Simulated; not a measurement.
# Simulated STM of Pt(111)-c(4x2)-In surface alloy

What would an STM show on Pt(111)-c(4x2)-In surface alloy at several biases?

Calculated with an electronic-structure code; plane-wave DFT, PBEsol, built-in PAW, in the first sound run; inputs show where later runs differ.

## Step 1: The starting structure

The cell holds 16 atoms: 15 Pt and 1 In. Its edges and angles: a = 5.544 Å, b = 4.801 Å, c = 24.186 Å, α = 90.0°, β = 90.0°, γ = 90.0°. Vacuum lies along c.

## Step 2: Relaxing the slab

The structure is relaxed first, because levels and dipoles at a surface follow the positions of the outer atoms.

Contents of input.yaml:

```yaml
crystal:
  lattice:
    - [5.5437171645, 0.0, 0.0]
    - [0.0, 4.8009998959, 0.0]
    - [0.0, 0.0, 24.1856391657]
  atoms:
    - { symbol: Pt, position: [0.0, 0.0, 0.3514482268] }
    - { symbol: Pt, position: [0.25, 0.5, 0.3514482268] }
    - { symbol: Pt, position: [0.5, 0.0, 0.3514482268] }
    - { symbol: Pt, position: [0.75, 0.5, 0.3514482268] }
    - { symbol: Pt, position: [0.0, 0.66666667, 0.4450249581] }
    - { symbol: Pt, position: [0.25, 0.16666667, 0.4450249581] }
    - { symbol: Pt, position: [0.5, 0.66666667, 0.4450249581] }
    - { symbol: Pt, position: [0.75, 0.16666667, 0.4450249581] }
    - { symbol: Pt, position: [0.0, 0.33333333, 0.5386016893] }
    - { symbol: Pt, position: [0.25, 0.83333333, 0.5386016893] }
    - { symbol: Pt, position: [0.5, 0.33333333, 0.5386016893] }
    - { symbol: Pt, position: [0.75, 0.83333333, 0.5386016893] }
    - { symbol: Pt, position: [0.0, 0.0, 0.6321784205] }
    - { symbol: Pt, position: [0.25, 0.5, 0.6321784205] }
    - { symbol: Pt, position: [0.5, 0.0, 0.6321784205] }
    - { symbol: In, position: [0.75, 0.5, 0.6485517732] }
kpoints:
  mp_grid: { grid: [5, 6, 1] }
hamiltonian:
  xc: pbesol
scf:
  occupations: { method: fermi_dirac, width: 0.1 }
  convergence: { dr2_threshold: 1.0e-08 }
efield:
  axis: 3
  dipole_correction: true
  ramp_position: 0.97
  ramp_width: 0.06
relax:
  f_tol: 0.015
  max_steps: 90
  constraints: [{ sites: [0, 1, 2, 3, 4, 5, 6, 7] }]
output:
  write_potential: true
  write_density: true
  volumetric_format: npy
```

Launch:

```
dft run input.yaml --threads 4 --pin off --max-ram 6144MiB --backend cpu --events-out ev --progress --plain --runs-dir out
```

Numbers of over 12 decimals in the logs are rounded to 6 here.

The program printed:

```text
Engine: dft, aarch64-unknown-linux-gnu
Pseudopotentials: kind: paw
Pseudopotential: Pt, paw, valence charge 18, recommended cutoff 420 eV (normal), Pt.paw
Pseudopotential: In, paw, valence charge 13, recommended cutoff 420 eV (normal), In.paw
Functional definition: PBEsol
  exchange = pbesol_x
  correlation = pbesol_c
Crystal: 16 atoms, lattice volume = 643.710 Å³
Basis set: ecut = 420 eV, 12563 PW (Γ), exchange–correlation on 80×72×324 points (8 copies of the dense FFT grid, shifted against one another)
Bands: 170, of which v1, the nominal top of the filled ones, is band 142 counted from 1 (141 counted from 0)
Symmetry: 2 space group operations
Space group: Pm (ITA 6), of the structure as read, at distance tolerance 8.6e-5 Å
k-points: 12 of 30 (time reversal used)
Non-local potential: Pt, projectors of the file, l = 0: 3, l = 1: 2, l = 2: 2, l = 3: 1
Non-local potential: In, projectors of the file, l = 0: 2, l = 1: 2, l = 2: 2, l = 3: 2
PAW form: soft (Blöchl's): semilocal exchange-correlation on the pseudo side does not see the compensation charge
PAW frozen core: Pt, regenerated for the run's functional, and the local potential with it (the file was generated under x = pbe(κ = 0.804, μ = 0.219515), c = pbe(β = 0.066725))
PAW frozen core: In, regenerated for the run's functional, and the local potential with it (the file was generated under x = pbe(κ = 0.804, μ = 0.219515), c = pbe(β = 0.066725))
PAW one-centre angular grid: Pt, 590 points (default); XC on 64 Gauss nodes
PAW one-centre angular grid: In, 590 points (default); XC on 64 Gauss nodes
Initial density: superposition of atomic densities (neutral atoms: chi_scale 0, normalization atom), corrected by the library's trained network
Initial wavefunctions: pseudopotential atomic-orbital guess
Functional: x = pbesol(κ = 0.804, μ = 0.123457), c = pbesol(β = 0.046)
SCF iter   1: F=—  HF=-191279.043709 eV  |F-HF|=—  |Δ(HF+E_count)|=         —  Δρ=8.11e-3  dr2=3.09e0  ethr=1.77e-3  p=0.075 e·Å  D=2.11e-2 V/Å  ΔV_dip=-0.51 eV  dr2_dipole=7.04e-1  V_vac-E_F(+/−)=4.80/5.31 eV  ⟨swp⟩=7.4  Hψ=8694  notcnv=0  defer=93
efield: sawtooth ramp at fractional position 0.9700 (set: `efield.ramp_position`, or a place that a band, a saddle search or an elastic batch's reference lends), width 0.0600; the density the first Hamiltonian is built on has a dipole p = 0.075 e·Å; the dipole correction subtracts the counter field D = 2.11e-2 V/Å, which shifts the + side's vacuum level by -0.51 eV against the − side's; the planar-averaged density in the ramp window peaks in size at 1.3e-5 e/Å³
preconditioner: auto → LDOS  [metal: Δε(μ)=0.023 eV  Ē_g=8.015 eV  σ=0.100 eV  W_gap=0.06  n_scr=144 (ndim 8)  ℏωp=18.7 eV  f_vac=0.567  D(μ)=24.19/eV (n_scr^D=170)  β→1.0]
SCF iter   2: F=—  HF=-191278.979786 eV  |F-HF|=—  |Δ(HF+E_count)|=   6.39e-2  Δρ=3.73e-3  dr2=2.02e-1  ethr=1.09e-3  p=0.091 e·Å  D=2.57e-2 V/Å  ΔV_dip=-0.62 eV  dr2_dipole=3.82e-2  V_vac-E_F(+/−)=5.15/5.77 eV  ⟨swp⟩=2.1  Hψ=2478  notcnv=0  defer=147
SCF iter   3: F=—  HF=-191278.966689 eV  |F-HF|=—  |Δ(HF+E_count)|=   1.31e-2  Δρ=1.82e-3  dr2=5.82e-2  ethr=7.16e-5  p=0.096 e·Å  D=2.70e-2 V/Å  ΔV_dip=-0.65 eV  dr2_dipole=2.14e-3  V_vac-E_F(+/−)=5.07/5.72 eV  ⟨swp⟩=2.6  Hψ=3907  notcnv=0  defer=147
SCF iter   4: F=—  HF=-191278.960800 eV  |F-HF|=—  |Δ(HF+E_count)|=   5.89e-3  Δρ=4.67e-4  dr2=3.41e-3  ethr=2.06e-5  p=0.100 e·Å  D=2.80e-2 V/Å  ΔV_dip=-0.68 eV  dr2_dipole=4.34e-6  V_vac-E_F(+/−)=5.10/5.78 eV  ⟨swp⟩=2.0  Hψ=2893  notcnv=0  defer=147
SCF iter   5: F=—  HF=-191278.960546 eV  |F-HF|=—  |Δ(HF+E_count)|=   2.54e-4  Δρ=2.12e-4  dr2=1.23e-3  ethr=1.20e-6  p=0.099 e·Å  D=2.79e-2 V/Å  ΔV_dip=-0.68 eV  dr2_dipole=1.79e-5  V_vac-E_F(+/−)=5.10/5.78 eV  ⟨swp⟩=2.4  Hψ=3157  notcnv=0  defer=147
SCF iter   6: F=—  HF=-191278.960477 eV  |F-HF|=—  |Δ(HF+E_count)|=   6.91e-5  Δρ=8.78e-5  dr2=1.95e-4  ethr=4.34e-7  p=0.100 e·Å  D=2.80e-2 V/Å  ΔV_dip=-0.68 eV  dr2_dipole=4.63e-6  V_vac-E_F(+/−)=5.10/5.77 eV  ⟨swp⟩=2.1  Hψ=2667  notcnv=0  defer=147
SCF iter   7: F=—  HF=-191278.960453 eV  |F-HF|=—  |Δ(HF+E_count)|=   2.43e-5  Δρ=3.35e-5  dr2=1.98e-5  ethr=6.89e-8  p=0.100 e·Å  D=2.81e-2 V/Å  ΔV_dip=-0.68 eV  dr2_dipole=6.59e-7  V_vac-E_F(+/−)=5.10/5.78 eV  ⟨swp⟩=2.0  Hψ=2167  notcnv=0  defer=147
SCF iter   8: F=—  HF=-191278.961067 eV  |F-HF|=—  |Δ(HF+E_count)|=   6.14e-4  Δρ=1.67e-5  dr2=3.50e-6  ethr=7.01e-9  p=0.100 e·Å  D=2.80e-2 V/Å  ΔV_dip=-0.68 eV  dr2_dipole=2.14e-9  V_vac-E_F(+/−)=5.10/5.78 eV  ⟨swp⟩=2.0  Hψ=2942  notcnv=0  defer=142
SCF iter   9: F=—  HF=-191278.961067 eV  |F-HF|=—  |Δ(HF+E_count)|=   4.98e-7  Δρ=6.61e-6  dr2=6.26e-7  ethr=1.24e-9  p=0.100 e·Å  D=2.80e-2 V/Å  ΔV_dip=-0.68 eV  dr2_dipole=1.07e-8  V_vac-E_F(+/−)=5.10/5.78 eV  ⟨swp⟩=2.2  Hψ=2872  notcnv=0  defer=142
SCF iter  10: F=—  HF=-191278.961068 eV  |F-HF|=—  |Δ(HF+E_count)|=   1.37e-7  Δρ=3.09e-6  dr2=1.35e-7  ethr=2.21e-10  p=0.100 e·Å  D=2.80e-2 V/Å  ΔV_dip=-0.68 eV  dr2_dipole=2.95e-9  V_vac-E_F(+/−)=5.10/5.78 eV  ⟨swp⟩=2.2  Hψ=2833  notcnv=0  defer=142
SCF iter  11: F=—  HF=-191278.961068 eV  |F-HF|=—  |Δ(HF+E_count)|=   1.14e-7  Δρ=1.15e-6  dr2=1.78e-8  ethr=4.79e-11  p=0.100 e·Å  D=2.80e-2 V/Å  ΔV_dip=-0.68 eV  dr2_dipole=1.03e-10  V_vac-E_F(+/−)=5.10/5.78 eV  ⟨swp⟩=2.2  Hψ=2702  notcnv=0  defer=142
SCF iter  12: F=-191278.961068 eV  HF=-191278.961068 eV  |F-HF|=7.07e-9  |Δ(HF+E_count)|=   3.00e-8  Δρ=4.53e-7  dr2=3.79e-9  ethr=3.53e-12  p=0.100 e·Å  D=2.80e-2 V/Å  ΔV_dip=-0.68 eV  dr2_dipole=4.70e-10  V_vac-E_F(+/−)=5.10/5.78 eV  ⟨swp⟩=9.2  Hψ=13184  notcnv=0
SCF 1 converged in 12 iterations: F = -191278.961068 eV  dr2 = 3.79e-9
  greatest PAW one-centre occupation: 1.000 electrons in one spin orbital (limit 2), on the Pt atom at site 9 (counted from 0), in its partial waves of l = 0
relax step   1: F+E_penalty+E_count = -191278.96106773 eV  Δ(F+E_penalty+E_count) = +0.000e0 eV  max|allowed force component| = 3.559e-1 eV/Å  Δτ_max = 0.0000 Å  (12 SCF iters, accepted)
Initial density: handed on by an earlier stage of this run
Initial wavefunctions: those handed on with the density
iter 1 solved again at ethr=1.72e-4 eV; its pass at ethr=3.10e-3 eV (dr2=4.87e-1 eV) is discarded
SCF iter   1: F=—  HF=-191278.987682 eV  |F-HF|=—  |Δ(HF+E_count)|=         —  Δρ=4.82e-3  dr2=3.75e-1  ethr=1.72e-4  p=0.100 e·Å  D=2.80e-2 V/Å  ΔV_dip=-0.68 eV  dr2_dipole=1.11e-1  V_vac-E_F(+/−)=5.09/5.76 eV  ⟨swp⟩=1.8  Hψ=6854  notcnv=0  defer=146
[...]
relax step   3: F+E_penalty+E_count = -191278.99560200 eV  Δ(F+E_penalty+E_count) = -2.787e-2 eV  max|allowed force component| = 2.957e-2 eV/Å  Δτ_max = 0.0690 Å  (10 SCF iters, accepted)
SCF iter   1: F=—  HF=-191278.995227 eV  |F-HF|=—  |Δ(HF+E_count)|=         —  Δρ=2.91e-4  dr2=3.08e-4  ethr=3.56e-6  p=0.096 e·Å  D=2.70e-2 V/Å  ΔV_dip=-0.65 eV  dr2_dipole=1.13e-5  V_vac-E_F(+/−)=5.12/5.77 eV  ⟨swp⟩=2.1  Hψ=3554  notcnv=0  defer=153
efield: sawtooth ramp at fractional position 0.9700 (set: `efield.ramp_position`, or a place that a band, a saddle search or an elastic batch's reference lends), width 0.0600; the density the first Hamiltonian is built on has a dipole p = 0.096 e·Å; the dipole correction subtracts the counter field D = 2.70e-2 V/Å, which shifts the + side's vacuum level by -0.65 eV against the − side's; the planar-averaged density in the ramp window peaks in size at 1.5e-7 e/Å³
preconditioner: auto → LDOS  [metal: Δε(μ)=0.019 eV  Ē_g=8.095 eV  σ=0.100 eV  W_gap=0.05  n_scr=144 (ndim 8)  ℏωp=18.7 eV  f_vac=0.569  D(μ)=24.32/eV (n_scr^D=174)  β→1.0]
SCF iter   2: F=—  HF=-191278.995196 eV  |F-HF|=—  |Δ(HF+E_count)|=   3.10e-5  Δρ=1.20e-4  dr2=1.35e-4  ethr=1.09e-7  p=0.097 e·Å  D=2.72e-2 V/Å  ΔV_dip=-0.66 eV  dr2_dipole=1.02e-6  V_vac-E_F(+/−)=5.12/5.77 eV  ⟨swp⟩=3.0  Hψ=4578  notcnv=0  defer=154
SCF iter   3: F=—  HF=-191278.995164 eV  |F-HF|=—  |Δ(HF+E_count)|=   3.16e-5  Δρ=3.88e-5  dr2=2.54e-5  ethr=4.78e-8  p=0.097 e·Å  D=2.72e-2 V/Å  ΔV_dip=-0.66 eV  dr2_dipole=5.94e-7  V_vac-E_F(+/−)=5.12/5.77 eV  ⟨swp⟩=2.2  Hψ=3212  notcnv=0  defer=154
SCF iter   4: F=—  HF=-191278.995099 eV  |F-HF|=—  |Δ(HF+E_count)|=   6.54e-5  Δρ=1.53e-5  dr2=3.34e-6  ethr=8.99e-9  p=0.097 e·Å  D=2.72e-2 V/Å  ΔV_dip=-0.66 eV  dr2_dipole=1.40e-7  V_vac-E_F(+/−)=5.12/5.77 eV  ⟨swp⟩=2.6  Hψ=2916  notcnv=0  defer=154
SCF iter   5: F=—  HF=-191278.995707 eV  |F-HF|=—  |Δ(HF+E_count)|=   6.09e-4  Δρ=7.18e-6  dr2=8.64e-7  ethr=1.18e-9  p=0.097 e·Å  D=2.72e-2 V/Å  ΔV_dip=-0.66 eV  dr2_dipole=2.61e-8  V_vac-E_F(+/−)=5.12/5.77 eV  ⟨swp⟩=3.2  Hψ=3548  notcnv=0  defer=154
SCF iter   6: F=—  HF=-191278.995708 eV  |F-HF|=—  |Δ(HF+E_count)|=   2.92e-7  Δρ=3.14e-6  dr2=1.66e-7  ethr=3.05e-10  p=0.097 e·Å  D=2.72e-2 V/Å  ΔV_dip=-0.66 eV  dr2_dipole=3.06e-9  V_vac-E_F(+/−)=5.12/5.77 eV  ⟨swp⟩=2.0  Hψ=2662  notcnv=0  defer=154
SCF iter   7: F=—  HF=-191278.995708 eV  |F-HF|=—  |Δ(HF+E_count)|=   1.07e-7  Δρ=1.18e-6  dr2=1.34e-8  ethr=5.87e-11  p=0.097 e·Å  D=2.72e-2 V/Å  ΔV_dip=-0.66 eV  dr2_dipole=1.95e-12  V_vac-E_F(+/−)=5.12/5.77 eV  ⟨swp⟩=2.0  Hψ=2761  notcnv=0  defer=154
SCF iter   8: F=-191278.995708 eV  HF=-191278.995708 eV  |F-HF|=9.72e-9  |Δ(HF+E_count)|=   2.15e-8  Δρ=4.91e-7  dr2=3.13e-9  ethr=3.53e-12  p=0.097 e·Å  D=2.72e-2 V/Å  ΔV_dip=-0.66 eV  dr2_dipole=1.13e-10  V_vac-E_F(+/−)=5.12/5.77 eV  ⟨swp⟩=9.5  Hψ=13206  notcnv=0
SCF 4 converged in 8 iterations: F = -191278.995708 eV  dr2 = 3.13e-9
relax step   4: F+E_penalty+E_count = -191278.99570778 eV  Δ(F+E_penalty+E_count) = -1.058e-4 eV  max|allowed force component| = 1.042e-2 eV/Å  Δτ_max = 0.0085 Å  (8 SCF iters, accepted)
NSCF: frozen V_eff on 12 k-points
the band table was solved once a step of the walk had ended and its energy, with any forces and stress, was formed, with the checks that follow a solve (9947 applications of the Hamiltonian). They found nothing against the state; the energy, forces and stress were not computed again (output.eigenvalues in the input reference)
WARN: The output density's exchange-correlation potential varies sharply where the density is thin. Do not read a vacuum level from v_tot or v_xc, or from such a field of the output density. On a cell that repeats whose density bears no net charge and no dipole along the vacuum's axis use v_es (v_loc + v_h of the components); under efield.dipole_correction with no amplitude use v_es + v_field, which holds any externa [...]
SCF converged after 8 iterations
Free energy (F): -191278.995708 eV
Harris-Foulkes:  -191278.995708 eV  (|F-HF|=9.72e-9)
Internal energy: -191278.206730 eV  (E = F + TS)
E sigma→0 (E₀):  -191278.601219 eV
Entropy (-TS):   -0.788978 eV (-49.311 meV/atom)
Fermi energy:    5.190986 eV
Dipole field:    D = 0.027206 V/Å  (p = 0.096780 e·Å, saw-weighted, corrected)
Work function:   Φ+ = 5.1165 eV   Φ− = 5.7745 eV
Levels:          The Fermi level and band energies are counted from a zero that moves with the ramp; work functions are not
--- Per-component energies (eV) ---
  E_band       = -6856.723554
  E_kinetic    = 9801.484175
  E_local      = -464466.362999  (includes V_loc(G=0)·N_el)
  E_nonlocal   = 3417.572789
  E_hartree    = 226841.662528
  E_xc         = -4108.869648
  E_vxc        = -4622.965303  (∫ρ·V_xc dr)
  E_paw        = -143831.237610  (= ΣΔE_a)
  E_vpaw       = -4671.686862  (= ΣTr[D̂ρ^β])
  E_aug_tail   = 0.002850  (compensation charges beyond the density's cutoff)
  E_efield     = 0.001316  (sawtooth field / dipole correction)
  E_vefield    = 1.909581  (∫n·V_field dr)
  E_ewald      = 181062.999249
  E_core_change = 4.540620  (= ΣΔE_core)
  E_smearing   = -0.788978  (= −TS)
  E_closure    = -0.000000  (closes the sum)
  Σ components = -191278.995708   (vs F -191278.995708, Δ=0.00e0)
--- Forces (eV/Å), atoms counted from 1 ---
  atom   1  Pt    -0.03692418    -0.01791040    -0.07386200
  atom   2  Pt     0.00000000     0.00274670    -0.08433965
  atom   3  Pt     0.03692418    -0.01791040    -0.07386200
  atom   4  Pt     0.00000000     0.08286025    -0.08322133
  atom   5  Pt    -0.07450503    -0.03036513     0.16863864
  atom   6  Pt     0.00000000    -0.02541525    -0.13230762
  atom   7  Pt     0.07450503    -0.03036513     0.16863864
  atom   8  Pt     0.00000000     0.02967921     0.11799912
  atom   9  Pt    -0.00024556     0.00067617    -0.00217759
  atom  10  Pt     0.00000000     0.00601348     0.00696218
  atom  11  Pt     0.00024556     0.00067617    -0.00217759
  atom  12  Pt     0.00000000     0.00514689    -0.00704505
  atom  13  Pt    -0.00169748     0.00078244    -0.00252691
  atom  14  Pt     0.00000000    -0.00590257     0.01042114
  atom  15  Pt     0.00169748     0.00078244    -0.00252691
  atom  16  In     0.00000000    -0.00150303    -0.00860697
  max |Σ_I F_I| component: 8.15e-6 eV/Å
--- Band table (eV; the first three rows and the last of 12) ---
  k-point 0: bands = [... 138 lower, 5.2470, 5.3246, 5.3886, 5.4536, 5.4921, 5.5379, 5.7291, 5.7664, ... 24 higher]
  k-point 1: bands = [... 138 lower, 5.1162, 5.1726, 5.2222, 5.2991, 5.4414, 5.4792, 5.5280, 5.6862, ... 24 higher]
  k-point 2: bands = [... 138 lower, 5.0258, 5.0318, 5.1292, 5.2537, 5.2904, 5.3635, 5.5163, 5.8000, ... 24 higher]
  k-point 11: bands = [... 138 lower, 4.9165, 4.9407, 4.9585, 4.9816, 5.1733, 5.2134, 5.2498, 5.2708, ... 24 higher]
--- Relaxed structure (4 steps of the walk, 4 accepted, 0 SCFs on fresh bases) ---
  F+E_penalty+E_count = -191278.99570778 eV   max|allowed force component| = 1.042e-2 eV/Å
  atoms:
    - { symbol: Pt, position: [0.0, 0.0, 0.3514482268] }
    - { symbol: Pt, position: [0.25, 0.5, 0.3514482268] }
    - { symbol: Pt, position: [0.5, 0.0, 0.3514482268] }
    - { symbol: Pt, position: [0.750000, 0.5, 0.3514482268] }
    - { symbol: Pt, position: [0.0, 0.66666667, 0.4450249581] }
    - { symbol: Pt, position: [0.25, 0.16666667, 0.4450249581] }
    - { symbol: Pt, position: [0.5, 0.66666667, 0.4450249581] }
    - { symbol: Pt, position: [0.750000, 0.16666667, 0.4450249581] }
    - { symbol: Pt, position: [-0.0031641, 0.332483, 0.538682] }
    - { symbol: Pt, position: [0.25, 0.832016, 0.537339] }
    - { symbol: Pt, position: [0.503164, 0.332483, 0.538682] }
    - { symbol: Pt, position: [0.750000, 0.826761, 0.539559] }
    - { symbol: Pt, position: [0.00572306, -0.00274736, 0.630979] }
    - { symbol: Pt, position: [0.25, 0.500492, 0.631268] }
    - { symbol: Pt, position: [0.494277, -0.00274736, 0.630979] }
    - { symbol: In, position: [0.750000, 0.496756, 0.646229] }
```

Wall time 5.3 min (4 threads of Arm Neoverse N1, shared host); peak memory 2.7 GiB.

Relaxation path:

| step | energy less that of the first step (eV) | largest force component (eV/Å) |
| --- | --- | --- |
| 1 | 0.0000 | 0.3559 |
| 2 | -0.0067 | 0.2495 |
| 3 | -0.0345 | 0.0296 |
| 4 | -0.0346 | 0.0104 |

The run keeps the 2 symmetry operations that it works with, so distortions that break them were not tested.

The atoms that moved most (Å):

| atom | dx | dy | dz | length |
| --- | --- | --- | --- | --- |
| In16 | 0.000 | -0.016 | -0.056 | 0.058 |
| Pt13 | 0.032 | -0.013 | -0.029 | 0.045 |
| Pt15 | -0.032 | -0.013 | -0.029 | 0.045 |
| Pt12 | 0.000 | -0.032 | 0.023 | 0.039 |
| Pt10 | 0.000 | -0.006 | -0.031 | 0.031 |
| Pt14 | 0.000 | 0.002 | -0.022 | 0.022 |
| Pt9 | -0.018 | -0.004 | 0.002 | 0.018 |
| Pt11 | 0.018 | -0.004 | 0.002 | 0.018 |

Numbers from this step:

```yaml
energy_at_zero_smearing: -191278.6012 eV
work_function_upper_face: 5.117 eV
work_function_lower_face: 5.774 eV
dipole_along_the_normal: 0.09678 e·Å
step_between_the_vacuum_levels: -0.6580 eV
```

The relaxation took 4 steps and lowered the energy by 0.035 eV; the largest force on the free atoms ends at 0.010 eV/Å.

The work function of the upper face is 5.12 eV.

[end of part 1 of 3]

[Logs are printed without paths, hosts, clocks, repeated set-up lines and the standing remarks that a program may print on its own settings, such as how far it seeks lower states.]

[Hosts, paths, dates, database ids (printed as entryN), source tags and the programs' standing remarks are cut or masked in the printed files.]
